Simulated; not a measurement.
# Honeycomb GaAs monolayer in a perpendicular field, part 2 of 3

What dipole does a perpendicular field induce in the honeycomb GaAs monolayer, and does the gap follow? A positive field points along +c.

Plane-wave DFT, PBE-D3(BJ), built-in PAW.

So far. Step 2 (Relaxation): The lattice constant a goes from 4.050 to 4.024 Å.

**3. Atoms held, field 0**

A sawtooth potential applies the field, turning back in the middle of the vacuum. With the dipole correction the typed value is the field outside the slab. The induced dipole is small, so the SCF threshold is tight.

The cell differs from the one that the last finished run ended in (c 32.180 → 18.588 Å).

File input.yaml:

```yaml
crystal:
  lattice:
    - [4.0237486032, 0.0, 0.0]
    - [-2.0118743016, 3.4846685088, 0.0]
    - [0.0, 0.0, 18.5876337935]
  atoms:
    - { symbol: As, position: [0.6666666667, 0.3333333333, 0.4841928833] }
    - { symbol: Ga, position: [0.3333333333, 0.6666666667, 0.5158071167] }
kpoints:
  mp_grid: { grid: [12, 12, 1] }
  band_path:
    path: [[0, 0, 0], [0.5, 0, 0], [0.33333333, 0.33333333, 0], [0, 0, 0]]
    npoints: 16
hamiltonian:
  xc: pbe
  dispersion: d3bj
scf:
  occupations: { method: fermi_dirac, width: 0.02585 }
  convergence: { dr2_threshold: 1.0e-10 }
efield:
  axis: 3
  dipole_correction: true
  ramp_position: 0.97
  ramp_width: 0.06
  amplitude: 0
output:
  dos: { projected: true, e_range: [-6, 5] }
  write_potential: true
  write_density: true
  volumetric_format: npy
  elf: true
```

Run with:

```sh
$ dft run input.yaml --threads 2 --pin off --max-ram 3072MiB --backend cpu --events-out ev --progress --plain --runs-dir out
```

Numbers of over 12 decimals in the logs are rounded to 6 here.

What it wrote:

```text
[...]
Crystal: 2 atoms, lattice volume = 260.625 Å³
Basis set: ecut = 420 eV, 5115 PW (Γ)
Bands: 18, of which v1, the nominal top of the filled ones, is band 14 counted from 1 (13 counted from 0)
Symmetry: 6 space group operations
[...]
k-points: 19 of 144 (time reversal used)
[...]
SCF iter   1: F=—  HF=-8639.316440 eV  |F-HF|=—  |Δ(HF+E_count)|=         —  Δρ=1.47e-3  dr2=7.66e-3  ethr=1.77e-3  p=0.040 e·Å  D=2.74e-2 V/Å  ΔV_dip=-0.51 eV  dr2_dipole=1.18e-4  V_vac-E_F(+/−)=4.19/4.70 eV  ⟨swp⟩=6.8  Hψ=1847  notcnv=0
efield: sawtooth ramp at fractional position 0.9700 (set: `efield.ramp_position`, or a place that a band, a saddle search or an elastic batch's reference lends), width 0.0600; the density the first Hamiltonian is built on has a dipole p = 0.040 e·Å; the dipole correction subtracts the counter field D = 2.74e-2 V/Å, which shifts the + side's vacuum level by -0.51 eV against the − side's; the planar-averaged density in the ramp window peaks in size at 2.2e-5 e/Å³
[...]
SCF iter   2: F=—  HF=-8639.316418 eV  |F-HF|=—  |Δ(HF+E_count)|=   2.17e-5  Δρ=6.68e-4  dr2=1.44e-3  ethr=2.73e-5  p=0.050 e·Å  D=3.46e-2 V/Å  ΔV_dip=-0.64 eV  dr2_dipole=8.87e-5  V_vac-E_F(+/−)=4.19/4.83 eV  ⟨swp⟩=3.2  Hψ=672  notcnv=0
[...]
SCF iter  10: F=-8639.317586 eV  HF=-8639.317586 eV  |F-HF|=1.09e-11  |Δ(HF+E_count)|=   1.04e-9  Δρ=4.22e-8  dr2=5.08e-12  ethr=1.00e-12  p=0.060 e·Å  D=4.18e-2 V/Å  ΔV_dip=-0.78 eV  dr2_dipole=2.69e-14  V_vac-E_F(+/−)=4.17/4.95 eV  ⟨swp⟩=5.1  Hψ=1219  notcnv=0
SCF 1 converged in 10 iterations: F = -8639.317586 eV  dr2 = 5.08e-12
[...]
NSCF: frozen V_eff on 49 k-points
efield: sawtooth ramp at fractional position 0.9700 (kept from the solve that this one continues, or follows in the run), width 0.0600; the density the first Hamiltonian is built on has a dipole p = 0.060 e·Å; the dipole correction subtracts the counter field D = 4.18e-2 V/Å, which shifts the + side's vacuum level by -0.78 eV against the − side's; the planar-averaged density in the ramp window peaks in size at 4.3e-6 e/Å³
WARN: The output density's exchange-correlation potential varies sharply where the density is thin. Do not read a vacuum level from v_tot or v_xc, or from such a field of the output density. On a cell that repeats whose density bears no net charge and no dipole along the vacuum's axis use v_es (v_loc + v_h of the components); under efield.dipole_correction with no amplitude use v_es + v_field, which holds any externa [...]
SCF converged after 10 iterations
Free energy (F): -8639.317586 eV
[...]
Internal energy: -8639.317586 eV  (E = F + TS)
E sigma→0 (E₀):  -8639.317586 eV
Fermi energy:    -2.337806 eV
Dipole field:    D = 0.041826 V/Å  (p = 0.060242 e·Å, saw-weighted, corrected)
Work function:   Φ+ = 4.1690 eV   Φ− = 4.9465 eV
Levels:          The Fermi level and band energies are counted from a zero that moves with the ramp; work functions are not
[...]
--- Band table (eV; the first three rows and the last of 19) ---
  k-point 0: bands = [... 10 lower, -14.0915, -5.4617, -3.0487, -3.0487, -1.7314, 0.4312, 2.0148, 2.1091]
  k-point 1: bands = [... 10 lower, -14.0259, -5.4923, -3.7893, -3.1849, -1.0243, 0.5171, 1.9691, 2.1025]
  k-point 2: bands = [... 10 lower, -13.8336, -5.8822, -4.4587, -3.5103, -0.3864, 0.6539, 2.0434, 2.3647]
  k-point 18: bands = [... 10 lower, -12.3887, -8.8855, -6.1106, -2.9638, -1.1393, 2.4851, 3.6384, 4.2327]
```

Wall time 7.4 s (2 threads of Arm Neoverse V2, shared host); peak memory 0.46 GiB; 15 s of CPU time.

This step gave:

```yaml
gap_on_the_k_mesh: 1.232 eV
dipole_along_the_normal: 0.06024 e·Å
gap_along_the_path: 1.232 eV
smallest_direct_gap_along_the_path: 1.317 eV
step_between_the_vacuum_levels: -0.7774 eV
ionisation_energy_upper_face: 4.795 eV
electron_affinity_upper_face: 3.563 eV
ionisation_energy_lower_face: 5.572 eV
gap_the_smaller_of_path_and_mesh: 1.232 eV
```

Running mean over a fixed 2.5 Å (it still follows the layers) of the planar mean; the ramp of the sawtooth is left out. Electron's electrostatic potential energy less the Fermi level against z:

```
z (Å)  electron's electrostatic potential energy less the Fermi level (eV)
 2.83                                                                 4.95
 3.27                                                                 4.95
 3.72                                                                 4.95
 4.16                                                                 4.95
 4.61                                                                 4.95
 5.06                                                                 4.94
 5.50                                                                 4.94
 5.95                                                                 4.91
 6.39                                                                 4.81
 6.84                                                                 4.47
 7.29                                                                 3.51
 7.73                                                                 2.06
 8.18                                                                0.139
 8.62                                                                -1.81
 9.07                                                                -2.91
 9.52                                                                -2.96
 9.96                                                                -2.07
10.41                                                               -0.640
10.86                                                                 1.26
11.30                                                                 2.91
11.75                                                                 3.76
12.19                                                                 4.04
12.64                                                                 4.13
13.09                                                                 4.16
13.53                                                                 4.17
13.98                                                                 4.17
14.42                                                                 4.17
14.87                                                                 4.17
15.32                                                                 4.17
15.76                                                                 4.17
```

The density of states has structure finer than the step of the table below, so its rows give means over 0.25 eV, whole bins alone (the curve runs from -6 to 2.6 eV). Peaks (eV: height): -2.110: 6.65, -1.700: 2.55, -1.120: 2.68, 1.280: 2.79, 1.970: 2.17.

Density of states against energy, zero at the Fermi level of the run, which the smearing sets inside the gap; means over each step:

```
energy (eV)  density of states (states/eV a cell)
      -5.75                                 0.617
      -5.50                                 0.484
      -5.25                                 0.441
      -5.00                                 0.386
      -4.75                                 0.334
      -4.50                                 0.314
      -4.25                                 0.295
      -4.00                                 0.280
      -3.75                                 0.435
      -3.50                                 0.853
      -3.25                                 0.991
      -3.00                                 0.659
      -2.75                                 0.704
      -2.50                                 0.865
      -2.25                                  1.56
      -2.00                                  2.56
      -1.75                                  1.75
      -1.50                                  1.93
      -1.25                                  1.98
      -1.00                                  1.84
      -0.75                                 0.977
      -0.50                               0.00212
      -0.25                                     0
       0.00                                     0
       0.25                                     0
       0.50                                2.2e-4
       0.75                                0.0240
       1.00                                0.0656
       1.25                                  1.52
       1.50                                  1.73
       1.75                                  1.35
       2.00                                  1.83
       2.25                                  1.54
```

Projected DOS per atom over height of the atomic layer and energy from the Fermi level. Layers: As Ga from below.

Ten even steps from '0' (0.00 states/eV) to '9' (1.50 states/eV), each cell a mean:
```
13
55
35
37
00
00
00
00
30
93
94
73
74
31
32
32
11
10
11
11
11
22
```
Columns: height of the atomic layer (Å) from 9 to 9.59; rows upwards: energy from the Fermi level (eV) from -5.96 to 2.59.

Electronic bands along the path, in eV, zero at the Fermi level of the run, which the smearing sets inside the gap:

```
  point  band 12  band 13  band 14  band 15  band 16  band 17  band 18
      Γ    -3.12    -0.71    -0.71     0.61     2.77     4.35     4.45
halfway    -4.50    -2.05    -1.54     1.96     2.90     4.63     5.13
      M    -6.52    -2.13    -1.14     1.15     2.10     5.73     6.53
halfway    -6.50    -3.12    -0.88     1.28     3.57     5.47     6.38
      K    -6.55    -3.77    -0.63     1.20     4.82     5.98     6.57
halfway    -4.87    -2.18    -1.86     2.35     3.71     4.19     5.13
      Γ    -3.12    -0.71    -0.71     0.61     2.77     4.35     4.45
```

The electronic bands as a text plot (rows in eV, shown from -6.5 to 4.4 only):

```
    4.2 |+++++++                                 ++++++++++++++++
    3.7 |                          ++              ++++
    3.3 |                         +                    +++
    2.8 |+++++++++++++           +                        +++++++
    2.4 |             +++++++ +++                  +++++++
    1.9 |    +++++++++       +                  +++       ++
    1.4 |   +         ++++++    ++++++++  ++++++            +
    1.0 | ++                ++++        ++                   +++
    0.5 |+                                                      +
    0.1 |
   -0.4 |
   -0.8 |******                 ***************             *****
   -1.3 |  *   ****     ********               ****      *** **
   -1.8 |   ***    ******                          ******   *
   -2.2 |      *****     *******                    ********
   -2.7 |                       **               ***
   -3.1 |******                   ***          **           *****
   -3.6 |      **                    **********          ***
   -4.0 |        **                                    **
   -4.5 |          *                                  *
   -5.0 |           *                               **
   -5.4 |            ***                         ***
   -5.9 |               *                       *
   -6.3 |                ***********************
         Γ                   M           K                      Γ
```

ELF in the ca plane at fractional y = 0.333, with atoms of As within 0.2 Å of it. It is the smooth field of the valence electrons, not physical close to the nuclei.

Ten even steps from '0' (0.00) to '9' (0.84), each cell a mean:
```
00000000000000012578877765310000000000000000
00000000000000025899756775320000000000000000
00000000000000136999523676421000000000000000
00000000000000136899634676421000000000000000
00000000000000014789877775310000000000000000
00000000000000001356777764210000000000000000
00000000000000000012344443200000000000000000
00000000000000000001233343200000000000000000
00000000000000000124555553210000000000000000
```
Columns run along c (18.6 Å), rows up along a (4.0 Å). Atoms in or near the plane, at fractional coordinates: As at (0.48, 0.67).

Valence density in the ca plane at fractional y = 0.333, with atoms of As within 0.2 Å of it. It is the smooth field of the valence electrons, not physical close to the nuclei.

Ten steps, logarithmic in the rise over the least value, from '0' (0 e/Å³) to '9' (24 e/Å³), each cell a mean:
```
00000000000000000001222100000000000000000000
00000000000000000012465210000000000000000000
00000000000000000013798310000000000000000000
00000000000000000013687310000000000000000000
00000000000000000001343210000000000000000000
00000000000000000000111100000000000000000000
00000000000000000000011100000000000000000000
00000000000000000000011100000000000000000000
00000000000000000000011100000000000000000000
```
Columns run along c (18.6 Å), rows up along a (4.0 Å). Atoms in or near the plane, at fractional coordinates: As at (0.48, 0.67).

Electrostatic potential energy in the ca plane at fractional y = 0.333, with atoms of As within 0.2 Å of it. With pseudopotentials it is smooth inside the atoms' cores, unlike the true potential.

Ten even steps from '0' (-11 eV) to '9' (2 eV), each cell a mean:
```
99999999999999999996312589999999999999999999
99999999999999999972020179999999999999999999
99999999999999999960596059999999999999999999
99999999999999999971384069999999999999999999
99999999999999999984000379999999999999999999
99999999999999999998544688999999999999999999
99999999999999999998765578999999999999999999
99999999999999999998765568899999999999999999
99999999999999999998765678999999999999999999
```
Columns run along c (18.6 Å; values clipped at the 3rd and 97th percentile), rows up along a (4.0 Å). Atoms in or near the plane, at fractional coordinates: As at (0.48, 0.67).

The gap is 1.23 eV, with the valence edge 4.79 eV and the conduction edge 3.56 eV under the upper vacuum level.

(Continued in part 3 of 3.)

[Logs are printed without paths, hosts, clocks, repeated set-up lines and the standing remarks that a program may print on its own settings, such as how far it seeks lower states.]

[Hosts, paths, dates, database ids (printed as entryN), source tags and the programs' standing remarks are cut or masked in the printed files.]

[Maps of the electrostatic potential energy from the program leave out the sawtooth potential of an applied field or a dipole correction, so their vacuum need not be flat; planar profiles and work functions include it.]

[The density of states shown here was stored with 400 of the rows of the run's finer table, so its peaks can read low, often by over a quarter, or be missed, and its means over a window can be off by a tenth or more.]
